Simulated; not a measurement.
## Simulated STM of Co monolayer on Au(111), started ferromagnetic

What would an STM show on Co monolayer on Au(111), started ferromagnetic at several biases?

Program: an electronic-structure code. Level of theory: plane-wave DFT, PBE, built-in PAW, in the first sound run; inputs show where later runs differ. Results are calculated unless marked as measured.

### Step 1. The structure

The cell holds 10 atoms: 8 Au and 2 Co. Cell: a = 5.770 Å, b = 2.885 Å, c = 26.318 Å, α = 90.0°, β = 90.0°, γ = 60.0°. Vacuum lies along c.

Coordinates:

```cif
data_structure
_symmetry_space_group_name_H-M 'P 1'
_symmetry_Int_Tables_number 1
_cell_length_a 5.7700
_cell_length_b 2.8850
_cell_length_c 26.3184
_cell_angle_alpha 90.000
_cell_angle_beta 90.000
_cell_angle_gamma 60.000
_cell_volume 379.41
loop_
_atom_site_label
_atom_site_type_symbol
_atom_site_fract_x
_atom_site_fract_y
_atom_site_fract_z
_atom_site_occupancy
Au1 Au 0.33333 0.66667 0.32297 1
Au2 Au 0.83333 0.66667 0.32297 1
Au3 Au 0.00000 0.00000 0.41247 1
Au4 Au 0.50000 0.00000 0.41247 1
Au5 Au 0.16667 0.33333 0.50197 1
Au6 Au 0.66667 0.33333 0.50197 1
Au7 Au 0.33333 0.66667 0.59148 1
Au8 Au 0.83333 0.66667 0.59148 1
Co9 Co 0.00000 0.00000 0.67703 1
Co10 Co 0.50000 0.00000 0.67703 1
```

### Step 2. Relaxing the slab

The structure is relaxed first, because levels and dipoles at a surface follow the positions of the outer atoms.

Input file input.yaml:

```yaml
crystal:
  lattice:
    - [5.7699913345, 0.0, 0.0]
    - [1.4424978336, 2.4984795376, 0.0]
    - [0.0, 0.0, 26.3184333447]
  atoms:
    - { symbol: Au, position: [0.33333333, 0.66666667, 0.3229675524] }
    - { symbol: Au, position: [0.83333333, 0.66666667, 0.3229675524] }
    - { symbol: Au, position: [0.0, 0.0, 0.412470946] }
    - { symbol: Au, position: [0.5, 0.0, 0.412470946] }
    - { symbol: Au, position: [0.16666667, 0.33333333, 0.5019743396] }
    - { symbol: Au, position: [0.66666667, 0.33333333, 0.5019743396] }
    - { symbol: Au, position: [0.33333333, 0.66666667, 0.5914777332] }
    - { symbol: Au, position: [0.83333333, 0.66666667, 0.5914777332] }
    - { symbol: Co, position: [0.0, 0.0, 0.6770324476], spin: 3.0 }
    - { symbol: Co, position: [0.5, 0.0, 0.6770324476], spin: 3.0 }
magnetization:
  spin_polarized: true
kpoints:
  mp_grid: { grid: [6, 11, 1] }
hamiltonian:
  xc: pbe
scf:
  occupations: { method: fermi_dirac, width: 0.1 }
  convergence: { dr2_threshold: 1.0e-08 }
efield:
  axis: 3
  dipole_correction: true
  ramp_position: 0.97
  ramp_width: 0.06
relax:
  f_tol: 0.015
  max_steps: 90
  constraints: [{ sites: [0, 1, 2, 3] }]
output:
  write_potential: true
  write_density: true
  volumetric_format: npy
```

Started as:

```
$ dft run input.yaml --threads 4 --pin off --max-ram 12288MiB --backend cpu --events-out ev --progress --plain --runs-dir out
```

Numbers of over 12 decimals in the logs are rounded to 6 here.

Output:

```text
Warning: crystal.symmetry: narrowed to the stabiliser of the k-point mesh — unitary ops 4 → 2; excluded 2 operations that carry a point of the 6×11×1 mesh (shift [0, 0, 0]) off the mesh (the run samples exactly the mesh kpoints.mp_grid names, as under crystal.symmetry.detect: false, and its converged state has the mesh's symmetry, not the crystal's; ε∞, the Born charges and the force constants of a linear response (`dielectric:` by the response, `phonons.method: dfpt`) are averaged over those of the crystal's operations that the state keeps within a tolerance, where `mesh_tensors`, `unaveraged_element` or `gamma_mean_max_change_ev_ang2` stands beside them; [rest of the remark cut]
Engine: dft, aarch64-unknown-linux-gnu
Pseudopotentials: kind: paw
Pseudopotential: Au, paw, valence charge 19, recommended cutoff 420 eV (normal), Au.paw
Pseudopotential: Co, paw, valence charge 17, recommended cutoff 420 eV (normal), Co.paw
Functional definition: PBE
  parameter kappa = 0.804
  parameter beta = 0.066725
  exchange = pbe_x(kappa = kappa, mu = beta*pi^2/3)
  correlation = pbe_c(beta = beta)
Crystal: 10 atoms, lattice volume = 379.412 Å³
Basis set: ecut = 420 eV, 7447 PW (Γ), exchange–correlation on 80×40×360 points (8 copies of the dense FFT grid, shifted against one another)
Bands: 116, of which v1, the nominal top of the filled ones, is band 93 counted from 1 (92 counted from 0)
Symmetry: 2 space group operations
k-points: 34 of 66 (time reversal used)
Non-local potential: Au, projectors of the file, l = 0: 3, l = 1: 2, l = 2: 2, l = 3: 1
Non-local potential: Co, projectors of the file, l = 0: 3, l = 1: 2, l = 2: 3, l = 3: 1
PAW form: soft (Blöchl's): semilocal exchange-correlation on the pseudo side does not see the compensation charge
PAW one-centre angular grid: Au, 590 points (default); XC on 64 Gauss nodes
PAW one-centre angular grid: Co, 590 points (default); XC on 64 Gauss nodes
Initial density: superposition of atomic densities (neutral atoms: chi_scale 0, normalization atom)
Starting moments: Σ|m| = 6 μB on 2 of 10 sites
Initial wavefunctions: pseudopotential atomic-orbital guess
Functional: x = pbe(κ = 0.804, μ = 0.219515), c = pbe(β = 0.066725)
SCF iter   1: F=—  HF=-115443.616604 eV  |F-HF|=—  |Δ(HF+E_count)|=         —  Δρ=3.88e-2 (↑2.50e-2 ↓3.88e-2)  dr2=4.47e1  dr2_m=1.17e0  M=4.243 μB ∫|m|=4.674 μB  β_m=1.00  ethr=3.10e-3  p=0.000 e·Å  D=3.65e-7 V/Å  ΔV_dip=-0.00 eV  dr2_dipole=1.27e1  V_vac-E_F(+/−)=4.61/4.61 eV  ⟨swp⟩=7.2  Hψ=32261  notcnv=0  defer=357
Mixer restart at iter 1: flushing history
efield: sawtooth ramp at fractional position 0.9700 (set: `efield.ramp_position`, or a place that a band, a saddle search or an elastic batch's reference lends), width 0.0600; the density the first Hamiltonian is built on has a dipole p = 0.000 e·Å; the dipole correction subtracts the counter field D = 3.65e-7 V/Å, which shifts the + side's vacuum level by -0.00 eV against the − side's; the planar-averaged density in the ramp window peaks in size at 8.7e-6 e/Å³
preconditioner: auto → LDOS  [metal: Δε(μ)=0.007 eV  Ē_g=8.315 eV  σ=0.100 eV  W_gap=0.02  n_scr=72 (ndim 8)  ℏωp=19.6 eV  f_vac=0.520  D(μ)=9.44/eV (n_scr^D=46)]
spin=Collinear: LDOS preconditioning applied to the charge; magnetization (m = ρ↑ − ρ↓) channel mixes plain (no charge-response kernel on spin).
SCF iter   2: F=—  HF=-115442.017048 eV  |F-HF|=—  |Δ(HF+E_count)|=    1.60e0  Δρ=1.66e-2 (↑1.60e-2 ↓1.66e-2)  dr2=1.79e1  dr2_m=3.91e-3  M=3.987 μB ∫|m|=4.736 μB  β_m=0.39  ethr=3.10e-3  p=0.007 e·Å  D=3.29e-3 V/Å  ΔV_dip=-0.09 eV  dr2_dipole=5.01e0  V_vac-E_F(+/−)=4.69/4.77 eV  ⟨swp⟩=2.1  Hψ=12600  notcnv=0  defer=697
density mixer auto → msr1: a metal under ldos (density of states about μ 1.27 of a free-electron gas's, 72 screened modes)
SCF iter   3: F=—  HF=-115442.171772 eV  |F-HF|=—  |Δ(HF+E_count)|=   1.55e-1  Δρ=1.38e-2 (↑1.38e-2 ↓7.22e-3)  dr2=1.53e0  dr2_m=3.22e-1  M=3.812 μB ∫|m|=4.770 μB  β_m=0.62  ethr=3.10e-3  p=0.010 e·Å  D=4.99e-3 V/Å  ΔV_dip=-0.13 eV  dr2_dipole=2.97e-1  V_vac-E_F(+/−)=4.79/4.92 eV  ⟨swp⟩=2.3  Hψ=12265  notcnv=0  defer=708
SCF iter   4: F=—  HF=-115442.839235 eV  |F-HF|=—  |Δ(HF+E_count)|=   6.67e-1  Δρ=3.25e-3 (↑1.66e-3 ↓3.25e-3)  dr2=9.80e-2  dr2_m=5.52e-3  M=3.814 μB ∫|m|=4.598 μB  β_m=0.61  ethr=8.22e-4  p=0.015 e·Å  D=6.99e-3 V/Å  ΔV_dip=-0.18 eV  dr2_dipole=2.38e-2  V_vac-E_F(+/−)=4.92/5.11 eV  ⟨swp⟩=2.2  Hψ=10334  notcnv=0  defer=712
SCF iter   5: F=—  HF=-115442.869262 eV  |F-HF|=—  |Δ(HF+E_count)|=         —  Δρ=2.32e-3 (↑2.32e-3 ↓2.13e-3)  dr2=1.59e-2  dr2_m=1.59e-2  M=3.754 μB ∫|m|=4.502 μB  β_m=0.61  ethr=5.27e-5  p=0.019 e·Å  D=9.28e-3 V/Å  ΔV_dip=-0.24 eV  dr2_dipole=2.76e-3  V_vac-E_F(+/−)=4.88/5.13 eV  ⟨swp⟩=2.1  Hψ=15269  notcnv=0  defer=711
SCF iter   6: F=—  HF=-115442.879369 eV  |F-HF|=—  |Δ(HF+E_count)|=   1.01e-2  Δρ=1.15e-3 (↑9.17e-4 ↓1.15e-3)  dr2=1.05e-3  dr2_m=3.34e-3  M=3.746 μB ∫|m|=4.467 μB  β_m=0.80  ethr=8.56e-6  p=0.020 e·Å  D=9.73e-3 V/Å  ΔV_dip=-0.26 eV  dr2_dipole=5.73e-6  V_vac-E_F(+/−)=4.87/5.13 eV  ⟨swp⟩=2.0  Hψ=11468  notcnv=0  defer=712
SCF iter   7: F=—  HF=-115442.884353 eV  |F-HF|=—  |Δ(HF+E_count)|=   4.98e-3  Δρ=6.27e-4 (↑6.27e-4 ↓4.56e-4)  dr2=5.91e-3  dr2_m=3.54e-4  M=3.744 μB ∫|m|=4.429 μB  β_m=0.66  ethr=5.67e-7  p=0.023 e·Å  D=1.08e-2 V/Å  ΔV_dip=-0.28 eV  dr2_dipole=1.02e-3  V_vac-E_F(+/−)=4.86/5.14 eV  ⟨swp⟩=3.0  Hψ=18599  notcnv=0  defer=712
SCF iter   8: F=—  HF=-115442.883432 eV  |F-HF|=—  |Δ(HF+E_count)|=   9.21e-4  Δρ=3.00e-4 (↑9.97e-5 ↓3.00e-4)  dr2=3.05e-4  dr2_m=8.97e-5  M=3.744 μB ∫|m|=4.420 μB  β_m=0.83  ethr=5.67e-7  p=0.023 e·Å  D=1.08e-2 V/Å  ΔV_dip=-0.28 eV  dr2_dipole=9.65e-5  V_vac-E_F(+/−)=4.86/5.14 eV  ⟨swp⟩=2.5  Hψ=14341  notcnv=0  defer=711
SCF iter   9: F=—  HF=-115442.883781 eV  |F-HF|=—  |Δ(HF+E_count)|=   3.49e-4  Δρ=1.85e-4 (↑1.13e-4 ↓1.85e-4)  dr2=3.13e-4  dr2_m=3.03e-5  M=3.745 μB ∫|m|=4.414 μB  β_m=0.82  ethr=1.64e-7  p=0.022 e·Å  D=1.03e-2 V/Å  ΔV_dip=-0.27 eV  dr2_dipole=2.69e-5  V_vac-E_F(+/−)=4.86/5.14 eV  ⟨swp⟩=2.4  Hψ=14195  notcnv=0  defer=711
SCF iter  10: F=—  HF=-115442.883888 eV  |F-HF|=—  |Δ(HF+E_count)|=   1.07e-4  Δρ=1.32e-4 (↑8.03e-5 ↓1.32e-4)  dr2=1.32e-4  dr2_m=2.46e-5  M=3.746 μB ∫|m|=4.415 μB  β_m=0.79  ethr=1.64e-7  p=0.021 e·Å  D=1.02e-2 V/Å  ΔV_dip=-0.27 eV  dr2_dipole=8.53e-8  V_vac-E_F(+/−)=4.87/5.14 eV  ⟨swp⟩=2.1  Hψ=13974  notcnv=0  defer=711
[...]
SCF iter   5: F=—  HF=-115443.070232 eV  |F-HF|=—  |Δ(HF+E_count)|=   2.60e-6  Δρ=1.08e-5 (↑1.08e-5 ↓1.04e-5)  dr2=1.04e-6  dr2_m=1.96e-7  M=3.722 μB ∫|m|=4.383 μB  β_m=0.65  ethr=1.83e-9  p=0.026 e·Å  D=1.26e-2 V/Å  ΔV_dip=-0.33 eV  dr2_dipole=1.36e-7  V_vac-E_F(+/−)=4.82/5.15 eV  ⟨swp⟩=2.7  Hψ=14722  notcnv=0  defer=719
SCF iter   6: F=—  HF=-115443.070233 eV  |F-HF|=—  |Δ(HF+E_count)|=   2.88e-7  Δρ=4.96e-6 (↑1.75e-6 ↓4.96e-6)  dr2=1.19e-7  dr2_m=2.14e-8  M=3.722 μB ∫|m|=4.383 μB  β_m=0.71  ethr=5.60e-10  p=0.027 e·Å  D=1.26e-2 V/Å  ΔV_dip=-0.33 eV  dr2_dipole=2.00e-8  V_vac-E_F(+/−)=4.82/5.15 eV  ⟨swp⟩=2.3  Hψ=11826  notcnv=0  defer=719
SCF iter   7: F=—  HF=-115443.070233 eV  |F-HF|=—  |Δ(HF+E_count)|=   1.03e-7  Δρ=3.63e-6 (↑2.16e-6 ↓3.63e-6)  dr2=6.04e-8  dr2_m=1.47e-8  M=3.722 μB ∫|m|=4.383 μB  β_m=0.71  ethr=6.38e-11  p=0.027 e·Å  D=1.26e-2 V/Å  ΔV_dip=-0.33 eV  dr2_dipole=8.40e-9  V_vac-E_F(+/−)=4.82/5.15 eV  ⟨swp⟩=2.6  Hψ=15237  notcnv=0  defer=719
SCF iter   8: F=—  HF=-115443.070233 eV  |F-HF|=—  |Δ(HF+E_count)|=   3.90e-8  Δρ=2.93e-6 (↑4.67e-7 ↓2.93e-6)  dr2=1.79e-8  dr2_m=7.83e-9  M=3.722 μB ∫|m|=4.383 μB  β_m=0.86  ethr=3.25e-11  p=0.027 e·Å  D=1.26e-2 V/Å  ΔV_dip=-0.33 eV  dr2_dipole=6.32e-9  V_vac-E_F(+/−)=4.82/5.15 eV  ⟨swp⟩=2.0  Hψ=12789  notcnv=0  defer=719
SCF iter   9: F=—  HF=-115443.070233 eV  |F-HF|=—  |Δ(HF+E_count)|=   3.82e-8  Δρ=2.04e-6 (↑7.35e-7 ↓2.04e-6)  dr2=4.38e-8  dr2_m=3.38e-9  M=3.721 μB ∫|m|=4.383 μB  β_m=0.83  ethr=9.62e-12  p=0.027 e·Å  D=1.26e-2 V/Å  ΔV_dip=-0.33 eV  dr2_dipole=1.59e-8  V_vac-E_F(+/−)=4.82/5.15 eV  ⟨swp⟩=2.8  Hψ=14245  notcnv=0  defer=719
SCF iter  10: F=—  HF=-115443.070233 eV  |F-HF|=—  |Δ(HF+E_count)|=   1.48e-8  Δρ=1.08e-6 (↑7.10e-7 ↓1.08e-6)  dr2=1.68e-8  dr2_m=1.10e-9  M=3.721 μB ∫|m|=4.383 μB  β_m=0.74  ethr=9.62e-12  p=0.026 e·Å  D=1.26e-2 V/Å  ΔV_dip=-0.33 eV  dr2_dipole=1.84e-9  V_vac-E_F(+/−)=4.82/5.15 eV  ⟨swp⟩=2.5  Hψ=14277  notcnv=0  defer=719
SCF iter  11: F=—  HF=-115443.070233 eV  |F-HF|=—  |Δ(HF+E_count)|=   3.43e-9  Δρ=6.29e-7 (↑5.12e-7 ↓6.29e-7)  dr2=1.84e-9  dr2_m=5.61e-10  M=3.721 μB ∫|m|=4.383 μB  β_m=0.76  ethr=9.02e-12  p=0.026 e·Å  D=1.26e-2 V/Å  ΔV_dip=-0.33 eV  dr2_dipole=1.03e-10  V_vac-E_F(+/−)=4.82/5.15 eV  ⟨swp⟩=2.1  Hψ=13776  notcnv=0  defer=719
SCF iter  12: F=—  HF=-115443.070233 eV  |F-HF|=—  |Δ(HF+E_count)|=   1.44e-9  Δρ=1.60e-6 (↑1.39e-7 ↓1.60e-6)  dr2=1.68e-8  dr2_m=2.42e-9  M=3.721 μB ∫|m|=4.383 μB  β_m=0.88  ethr=1.00e-12  p=0.026 e·Å  D=1.26e-2 V/Å  ΔV_dip=-0.33 eV  dr2_dipole=4.88e-9  V_vac-E_F(+/−)=4.82/5.15 eV  ⟨swp⟩=3.3  Hψ=15537  notcnv=0  defer=719
SCF iter  13: F=-115443.070233 eV  HF=-115443.070233 eV  |F-HF|=2.62e-9  |Δ(HF+E_count)|=   2.17e-9  Δρ=5.21e-7 (↑2.17e-7 ↓5.21e-7)  dr2=3.33e-9  dr2_m=1.75e-10  M=3.721 μB ∫|m|=4.383 μB  ethr=1.00e-12  p=0.026 e·Å  D=1.26e-2 V/Å  ΔV_dip=-0.33 eV  dr2_dipole=6.72e-10  V_vac-E_F(+/−)=4.82/5.15 eV  ⟨swp⟩=6.0  Hψ=46801  notcnv=0
SCF 4 converged in 13 iterations: F = -115443.070233 eV  dr2 = 3.33e-9
relax step   4: F+E_penalty+E_count = -115443.07023294 eV  Δ(F+E_penalty+E_count) = -2.169e-4 eV  max|allowed force component| = 2.146e-3 eV/Å  Δτ_max = 0.0101 Å  (13 SCF iters, accepted)
NSCF: frozen V_eff on 34 k-points
the band table was solved once a step of the walk had ended and its energy, with any forces and stress, was formed, with the checks that follow a solve (41800 applications of the Hamiltonian). They found nothing against the state; the energy, forces and stress were not computed again (output.eigenvalues in the input reference)
WARN: The output density's exchange-correlation potential varies sharply where the density is thin. Do not read a vacuum level from v_tot or v_xc, or from such a field of the output density. On a cell that repeats whose density bears no net charge and no dipole along the vacuum's axis use v_es (v_loc + v_h of the components); under efield.dipole_correction with no amplitude use v_es + v_field, which holds any externa [...]
SCF converged after 13 iterations
Magnetization: 3.7215 μB (94.8607 up, 91.1393 down)
Absolute magnetization: 4.3880 μB (∫|ρ↑−ρ↓|, with the PAW one-centre terms)
Spin contamination: 0.3407 ħ² per cell (⟨S²⟩ above its minimum at these occupations)
Per-site moments (μB) at R_I (Å): [(-0.00361123, 1.190061), (-0.00361123, 1.190061), (-0.00267606, 1.190061), (-0.00267606, 1.190061), (-0.00873873, 1.190061), (-0.00873873, 1.190061), (0.017773, 1.101161), (0.017773, 1.101161), (1.975201, 1.101161), (1.975201, 1.101161)]
Free energy (F): -115443.070233 eV
Harris-Foulkes:  -115443.070233 eV  (|F-HF|=2.62e-9)
Internal energy: -115442.798669 eV  (E = F + TS)
E sigma→0 (E₀):  -115442.934451 eV
Entropy (-TS):   -0.271564 eV (-27.156 meV/atom)
Fermi energy:    5.638997 eV
Dipole field:    D = 0.012659 V/Å  (p = 0.026543 e·Å, saw-weighted, corrected)
Work function:   Φ+ = 4.8188 eV   Φ− = 5.1519 eV
Levels:          The Fermi level and band energies are counted from a zero that moves with the ramp; work functions are not
--- Per-component energies (eV) ---
  E_band       = -4832.661030
  E_kinetic    = 5727.702668
  E_local      = -320313.335731  (includes V_loc(G=0)·N_el)
  E_nonlocal   = 1517.750372
  E_hartree    = 157358.072833
  E_xc         = -2131.847617
  E_vxc        = -2598.149789  (∫ρ·V_xc dr)
  E_paw        = -80691.890948  (= ΣΔE_a)
  E_vpaw       = -3882.757298  (= ΣTr[D̂ρ^β])
  E_aug_tail   = 0.011706  (compensation charges beyond the density's cutoff)
  E_efield     = 0.000168  (sawtooth field / dipole correction)
  E_vefield    = -0.020708  (∫n·V_field dr)
  E_ewald      = 123090.737880
  E_smearing   = -0.271564  (= −TS)
  E_closure    = -0.000000  (closes the sum)
  Σ components = -115443.070233   (vs F -115443.070233, Δ=0.00e0)
--- Forces (eV/Å), atoms counted from 1 ---
  atom   1  Au    -0.00284039     0.00236698    -0.49175289
  atom   2  Au    -0.00284039     0.00236698    -0.49175289
  atom   3  Au     0.00426758    -0.00603960     0.49112351
  atom   4  Au     0.00426758    -0.00603960     0.49112351
  atom   5  Au    -0.00044836     0.00049889     0.00119851
  atom   6  Au    -0.00044836     0.00049889     0.00119851
  atom   7  Au    -0.00062686     0.00188377     0.00158028
  atom   8  Au    -0.00062686     0.00188377     0.00158028
  atom   9  Co    -0.00034892     0.00128164    -0.00214604
  atom  10  Co    -0.00034892     0.00128164    -0.00214604
  max |Σ_I F_I| component: 1.66e-5 eV/Å
--- Band table (eV; the first three rows and the last of 68) ---
  k-point 0 ↑: bands = [... 89 lower, 4.0053, 4.0070, 4.0083, 4.1560, 4.3886, 4.8421, 5.4094, 5.8091, ... 19 higher]
  k-point 1 ↑: bands = [... 89 lower, 3.9567, 3.9664, 4.0156, 4.0551, 4.2638, 5.2922, 5.4810, 5.9090, ... 19 higher]
  k-point 2 ↑: bands = [... 89 lower, 3.8728, 3.9828, 4.0429, 4.1652, 4.5327, 5.5027, 5.8423, 6.0533, ... 19 higher]
  k-point 33 ↓: bands = [... 89 lower, 5.6728, 5.6825, 5.9158, 6.4376, 6.5341, 7.0519, 7.5111, 7.9249, ... 19 higher]
--- Relaxed structure (4 steps of the walk, 4 accepted, 0 SCFs on fresh bases) ---
  F+E_penalty+E_count = -115443.07023294 eV   max|allowed force component| = 2.146e-3 eV/Å
  atoms:
    - { symbol: Au, position: [0.333333, 0.66666667, 0.322968] }
    - { symbol: Au, position: [0.833333, 0.66666667, 0.322968] }
    - { symbol: Au, position: [0.0, 0.0, 0.412471] }
    - { symbol: Au, position: [0.500000, 0.0, 0.412471] }
    - { symbol: Au, position: [0.165288, 0.336415, 0.505937] }
    - { symbol: Au, position: [0.665288, 0.336415, 0.505937] }
    - { symbol: Au, position: [0.329993, 0.674717, 0.599933] }
    - { symbol: Au, position: [0.829993, 0.674717, 0.599933] }
    - { symbol: Co, position: [-0.00318363, 0.00795147, 0.679220] }
    - { symbol: Co, position: [0.496816, 0.00795147, 0.679220] }
```

Wall time 10 min (4 threads of Arm Neoverse V2, shared host); peak memory 2.5 GiB; 40 min of CPU time.

Relaxation path:

```
step  energy less that of the first step (eV)  largest force component (eV/Å)
   1                                   0.0000                          0.9847
   2                                  -0.1708                          0.2481
   3                                  -0.1861                          0.0265
   4                                  -0.1863                          0.0021
```

The atoms that moved most (Å):

| atom | dx | dy | dz | length |
| --- | --- | --- | --- | --- |
| Au8 | -0.008 | 0.020 | 0.223 | 0.224 |
| Au7 | -0.008 | 0.020 | 0.223 | 0.224 |
| Au6 | -0.004 | 0.008 | 0.104 | 0.105 |
| Au5 | -0.004 | 0.008 | 0.104 | 0.105 |
| Co10 | -0.007 | 0.020 | 0.058 | 0.061 |
| Co9 | -0.007 | 0.020 | 0.058 | 0.061 |

Numbers from this step:

```yaml
energy_at_zero_smearing: -115442.9345 eV
total_moment: 3.721 μB
work_function_upper_face: 4.819 eV
work_function_lower_face: 5.152 eV
dipole_along_the_normal: 0.02654 e·Å
step_between_the_vacuum_levels: -0.3332 eV
```

Site moment by atom:

```csv
atom,site moment (μB)
Au1,0.00
Au2,0.00
Au3,0.00
Au4,0.00
Au5,-0.01
Au6,-0.01
Au7,0.02
Au8,0.02
Co9,1.98
Co10,1.98
```

The relaxation took 4 steps and lowered the energy by 0.19 eV; the largest force on the free atoms ends at 0.0021 eV/Å.

The work function of the upper face is 4.82 eV.

(Part 1 of 3 ends here.)

[Logs are printed without paths, hosts, clocks, repeated set-up lines and the standing remarks that a program may print on its own settings, such as how far it seeks lower states.]

[Hosts, paths, dates, database ids (printed as entryN), source tags and the programs' standing remarks are cut or masked in the printed files.]
